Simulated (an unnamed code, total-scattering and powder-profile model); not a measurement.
**Cell from a noisy scan: Si2Pb**

Simulated profile: kinematic lines, pseudo-Voigt shape with a Gaussian part from the instrument and a Lorentzian part 0.9λ/(D cos θ) + 4ε tan θ from the sample; no absorption or asymmetry.

Set-up: Cu Kα1+Kα2 X-rays, λ = 1.5406 Å (Kα1); 5° to 55° in steps of 0.01°; instrument width H² = U tan²θ + V tan θ + W with U = 0.00704, V = -0.00543, W = 0.0101 deg²; strongest peak 100000 counts, Poisson noise, background 1 % of it at low angle. The phase is pure Si2Pb. A made-up structure: cell and coordinates come from a PBEsol relaxation of a made-up starting structure. Peaks picked from the smoothed scan:

```tsv
2θ (°)	height	FWHM (°)
17.337	81.3	0.198
25.953	100.0	0.313
28.945	49.7	0.216
33.935	33.9	0.222
35.081	28.2	0.216
36.058	84.6	0.234
38.212	66.3	0.237
40.392	10.6	0.239
42.234	21.7	0.249
43.200	1.8	0.219
47.847	20.6	0.307
50.014	11.6	0.271
51.170	9.8	0.269
52.925	9.9	0.306
53.324	8.0	0.169
53.728	6.1	0.153
54.435	7.1	0.260
```

Picked widths are read at half the prominence, so those of peaks with close neighbours or at the end of the range are artefacts. Each line has a Kα2 partner, which isn't picked apart here.

Q: What cell do the peaks give, and how far can it be trusted?

On orthorhombic axes (1/d² = h²/a² + k²/b² + l²/c²) the peaks free of neighbours at other d are 17.337° = 040, 28.945° = 130, 33.935° = 150, 35.081° = 080, 38.212° = 131, 40.392° = 170, 42.234° = 151, 50.014° = 002, 51.170° = 0 10 1, 54.435° = 191. Least squares on the picked positions gives a = 3.4559 Å, b = 20.4521 Å, c = 3.6446 Å, r.m.s. 0.0054° in 2θ. The other picked peaks are weak, overlap or lie at the end of the range, and are left out of the fit. Where Kα1 and Kα2 aren't resolved the maximum lies above the Kα1 position, which biases the cell low.

The simulation used a = 3.4583 Å, b = 20.4582 Å, c = 3.6451 Å in Cmcm, with crystallites of 60 nm; 22 lines above 0.2 % of the strongest lie in the range and 17 maxima were picked. The fitted edges miss the true ones by up to 0.0061 Å.

All indices obey h+k=2n, so the lattice is C-centred (C). Further conditions: h0l: l=2n (conditions on zones mark glide planes, those on rows screw axes). Absences alone leave Cmc2_1, C2cm and Cmcm; intensities must choose among them.

Measured cost: 63 s on 4 threads of Arm Neoverse V2, shared host (unnamed code, cell relaxation, PBEsol, Si2Pb, 6 atoms, k-mesh 7×7×7, cutoff 420 eV).

[Logs are printed without paths, hosts, clocks, repeated set-up lines and the standing remarks that a program may print on its own settings, such as how far it seeks lower states.]

[A formula made up here can match a known compound.]
